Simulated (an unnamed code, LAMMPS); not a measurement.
# How settings change the result for regrown after partial melting: SiC with 20 % Si on C sites, (100) (192 atoms), part 3 of 3

Aim: see how far forces, energy and pressure of regrown after partial melting: SiC with 20 % Si on C sites, (100) (192 atoms) move when the settings change, and what each change costs. A setting counts as converged where the r.m.s. difference of forces stays under 1 % of the r.m.s. force.

unnamed code; Kohn-Sham DFT, PBE, PAW (set soft_2), plane waves.

The cell: 115 Si and 77 C. The network of bonds at the start is that of the classical potential that made the cell.

So far. Step 8 (Cutoff 250 eV): Forces differ from the reference by 84 meV/Å r.m.s., 4.7 % of their size, over a tolerance of 1 %; the energy by +211 meV/atom and the pressure by +1.2 GPa. The setting is coarser than the default on purpose. Step 9 (Support functions low): Forces differ from the reference by 0.49 meV/Å r.m.s., 0.028 % of their size, well within a tolerance of 1 %; the energy by -1.4 meV/atom. The two runs also began from different starting densities, which bears on cycles and time.

**11. What the reference run shows (continued)**

Valence density in the cb plane at fractional x = 0.140, with atoms of C and Si within 0.2 Å of it. It is the smooth field of the valence electrons, not physical close to the nuclei.

Values in e/Å³, 13 rows by 16 columns, each cell a mean:
```
1.0 0.2 0.1 0.1 0.7 1.4 0.3 0.1 0.2 1.4 0.8 0.1 0.1 0.3 0.3 0.4
0.4 0.2 0.1 0.2 0.6 0.9 0.2 0.1 0.2 0.7 0.4 0.1 0.2 0.4 0.4 0.3
0.2 0.3 0.7 0.5 0.2 0.2 0.4 0.7 0.3 0.2 0.1 0.2 0.5 0.4 0.2 0.1
0.1 0.3 1.4 0.8 0.1 0.1 1.0 1.4 0.3 0.1 0.1 0.4 1.2 0.3 0.1 0.1
0.2 0.3 0.9 0.4 0.1 0.2 0.7 0.8 0.3 0.1 0.1 0.4 1.0 0.3 0.1 0.1
0.6 0.2 0.2 0.2 0.2 0.4 0.3 0.2 0.2 0.2 0.2 0.3 0.3 0.2 0.2 0.3
1.4 0.3 0.1 0.1 0.3 0.4 0.2 0.1 0.2 0.3 0.4 0.3 0.1 0.1 0.5 1.0
1.0 0.3 0.1 0.2 0.5 0.4 0.2 0.1 0.2 0.4 0.2 0.2 0.1 0.1 0.8 1.4
0.2 0.3 0.4 0.3 0.4 0.3 0.2 0.2 0.3 0.4 0.3 0.2 0.2 0.3 0.5 0.6
0.1 0.3 1.2 0.7 0.2 0.1 0.2 0.4 0.4 0.1 0.1 0.2 0.4 0.4 0.2 0.1
0.1 0.3 1.5 0.7 0.2 0.1 0.4 0.3 0.3 0.1 0.1 0.3 0.2 0.4 0.1 0.1
0.3 0.3 0.6 0.3 0.2 0.2 0.4 0.4 0.3 0.2 0.2 0.3 0.3 0.2 0.2 0.3
1.1 0.3 0.1 0.1 0.4 0.6 0.3 0.2 0.2 0.8 0.5 0.2 0.2 0.2 0.3 0.6
```
Columns run along c (16.0 Å, from fractional 0.49 to 1.00 of the cell), rows up along b (8.8 Å). Atoms in or near the plane, at fractional coordinates: C at (0.56, 0.21), Si at (0.73, 0.17), Si at (0.81, 0.43), Si at (0.88, 0.17), C at (0.97, 0.42), C at (0.57, 0.71), C at (0.65, 0.94), C at (0.71, 0.71), C at (0.79, 0.96).

Electrostatic potential energy in the cb plane at fractional x = 0.140, with atoms of C and Si within 0.2 Å of it. With pseudopotentials it is smooth inside the atoms' cores, unlike the true potential.

Values in eV, 13 rows by 16 columns, each cell a mean:
```
  6  -9 -39   5  10   9   7 -26   0   9  10   9 -22 -14  10  11
-15  -1 -16   8  10   9   4   7   7   9  10   6  -5  -1  10  10
-20   7   9  10   9   5   5   9   7   6  -2   4   9  11   1   4
  5  11  12  11   1 -33   8  10   8  -1 -40   7  11  10 -28 -14
 12  12  12   9   2 -22   9  10   7   4  -9   9  11   7  -5   3
 12  10   7   6   5  10  10   2   4   7  11  10   2   4   6  10
 12  -1 -26   5   8  11   9 -33  -8   8  11   7 -32  -9  10  10
 11  -9 -43   2  10  10   5 -13  -1   4  10   6 -25  -5  10   8
  9   4  -8   6   5   5   4   8   5   2   7   1   4   7  10   6
  7  10  10   9 -19 -22   8  10   9   1 -20   2   8  10   5 -10
  7  11  12  10  -6  -8   9  12  10  -2 -30   6   9   9  -6 -44
  9  10  10   8   6   5   5   9   7   1   6   6   8   5  -1 -26
 10   4  -7   7   7   6   6 -27  -1   4   9   8   4   3   7   6
```
Columns run along c (16.0 Å, from fractional 0.24 to 0.75 of the cell; values clipped at the 3rd and 97th percentile), rows up along b (8.8 Å). Atoms in or near the plane, at fractional coordinates: Si at (0.31, 0.43), C at (0.40, 0.24), C at (0.48, 0.47), C at (0.41, 0.69), C at (0.48, 0.99), C at (0.56, 0.21), Si at (0.73, 0.17), C at (0.57, 0.71), C at (0.65, 0.94), C at (0.71, 0.71).

Mean Löwdin charges: C -0.85, Si +0.65 e (they miss 1.2 % of the electrons, so they add up to more than the cell's charge).

**12. Structure statistics**

These statistics describe the geometry on which the runs were made.

Density 2.83 g/cm³, 12.72 Å³ an atom.

Pair distribution functions g(r), in bins of 0.2 Å:

```csv
r (Å),total,Si-Si,Si-C,C-C
1.60,0.04,0.00,0.08,0.00
1.80,1.55,0.00,3.22,0.00
2.00,1.89,0.21,3.77,0.00
2.20,0.96,1.08,1.20,0.00
2.40,0.36,0.75,0.15,0.11
2.60,0.17,0.24,0.10,0.24
2.80,0.33,0.32,0.21,0.70
3.00,1.31,2.18,0.37,2.18
3.20,1.77,2.44,0.69,3.46
3.40,1.67,1.61,1.33,2.81
3.60,1.42,1.35,1.54,1.19
3.80,1.29,0.91,1.91,0.32
4.00,0.97,0.73,1.36,0.32
4.20,0.67,0.66,0.71,0.57
4.40,0.65,0.81,0.52,0.66
4.60,0.64,0.52,0.70,0.73
4.80,0.76,0.53,1.06,0.36
5.00,0.87,0.72,1.15,0.38
5.20,0.90,0.90,0.87,0.96
5.40,1.18,1.35,0.94,1.50
5.60,1.34,1.48,1.06,1.89
5.80,1.26,1.38,1.15,1.35
6.00,1.02,1.02,1.01,1.09
6.20,0.94,0.98,0.92,0.93
6.40,0.98,0.98,1.02,0.86
6.60,1.08,0.97,1.17,1.03
6.80,1.08,1.04,1.14,1.00
7.00,1.08,1.13,1.01,1.17
```

Local excerpt of 13 atoms (numbers count through the whole input) about C102, which bears the longest force; x, y, z are measured from there.

```csv
atom,x,y,z,distance (Å),Löwdin charge (e),Fx,Fy,Fz (eV/Å)
C102,0.00,0.00,0.00,0.00,-0.92,5.72,-4.27,-4.82
Si111,-0.85,0.92,1.06,1.64,0.61,-0.31,2.55,7.42
Si101,-0.97,-1.15,-1.14,1.88,0.72,-0.17,-0.28,-0.43
Si147,1.13,0.90,-1.40,2.01,0.94,1.07,2.74,-0.13
Si153,1.33,-1.08,1.16,2.07,0.89,0.00,0.01,-1.24
Si100,-1.85,2.18,-0.17,2.87,-0.09,-1.80,3.39,-3.17
C154,2.16,0.31,2.19,3.09,-0.90,0.32,-3.34,1.98
C112,0.09,2.30,2.14,3.14,-0.76,0.93,0.03,2.12
C124,-1.96,-2.45,0.02,3.14,-0.82,-1.51,2.47,-3.12
C136,0.18,-2.11,2.35,3.16,-0.90,1.92,-0.13,0.10
C98,-1.98,-0.02,-2.59,3.25,-0.87,0.35,-0.80,-0.16
Si106,-2.21,-0.41,2.51,3.37,0.05,3.40,-0.40,-0.76
C148,2.09,2.61,-0.48,3.38,-0.80,0.07,-3.70,1.93
```

**13. What came out**

```json
{
 "free energy per atom": "-480.8797 eV/atom",
 "pressure": "-1.373 GPa",
 "r.m.s. force component": "1.798 eV/Å",
 "wall time of the 7 DFT runs": "33 min"
}
```

In words: Tightening the reference moves its forces by 3.0e-4 % with the preset high at the same cutoff, within the tolerance. No finished run tests a higher cutoff or a denser k-mesh on its own, so convergence there is open, and in a cell without a clear gap sampling can be the largest error. Of the other numerical variants, support functions medium (0.024 %) and support functions low (0.028 %) stay within 1 % of the reference; cutoff 250 eV (4.7 %) lies over 1 %. Among the changes of functional, dispersion, potentials or spin set against this reference, functional RPBE moves the forces most, by 36 meV/Å r.m.s. (2.0 %). Differences between support functions and plane waves include what basis error the plane-wave run still has.

17 levels are partly filled, by over 2 % (on the run's k-points): at this level the cell shows no clear gap.

**Limits.** The force components of 1.8 eV/Å r.m.s. hold both thermal displacement and the mismatch between the potential that made the cell and DFT. The stress is far from hydrostatic: its diagonal is 4.3, 6.0, -14.4 GPa, compression counted positive. The pressure of a single frame lacks the kinetic term.

Measured cost of this study's runs, whether or not they are used above (Si115C77, 192 atoms), on shared hosts:

| program | run | level | k-mesh | cutoff | hardware | runs | wall time |
| --- | --- | --- | --- | --- | --- | --- | --- |
| unnamed code | SCF and DOS | PBE | 2×2×1 | 420 eV | 4 threads of Intel Xeon at 2.60GHz (Ice Lake) | 2 | 5 to 5.3 min each |
| unnamed code | SCF and DOS | PBEsol | 2×2×1 | 420 eV | 4 threads of Intel Xeon at 2.60GHz (Ice Lake) | 1 | 4.8 min |
| unnamed code | SCF and DOS | RPBE | 2×2×1 | 420 eV | 4 threads of Intel Xeon at 2.60GHz (Ice Lake) | 1 | 4.8 min |
| unnamed code | SCF | PBE, medium-accuracy support functions | 2×2×1 | 420 eV | 4 threads of Intel Xeon at 2.60GHz (Ice Lake) | 1 | 6.1 min |
| unnamed code | SCF and DOS (altered settings) | PBE | 2×2×1 | 250 eV | 4 threads of Intel Xeon at 2.60GHz (Ice Lake) | 1 | 1.9 min |
| unnamed code | SCF | PBE, low-accuracy support functions | 2×2×1 | 420 eV | 4 threads of Intel Xeon at 2.60GHz (Ice Lake) | 1 | 5.3 min |

[Logs are printed without paths, hosts, clocks, repeated set-up lines and the standing remarks that a program may print on its own settings, such as how far it seeks lower states.]

[Hosts, paths, dates, database ids (printed as entryN), source tags and the programs' standing remarks are cut or masked in the printed files.]
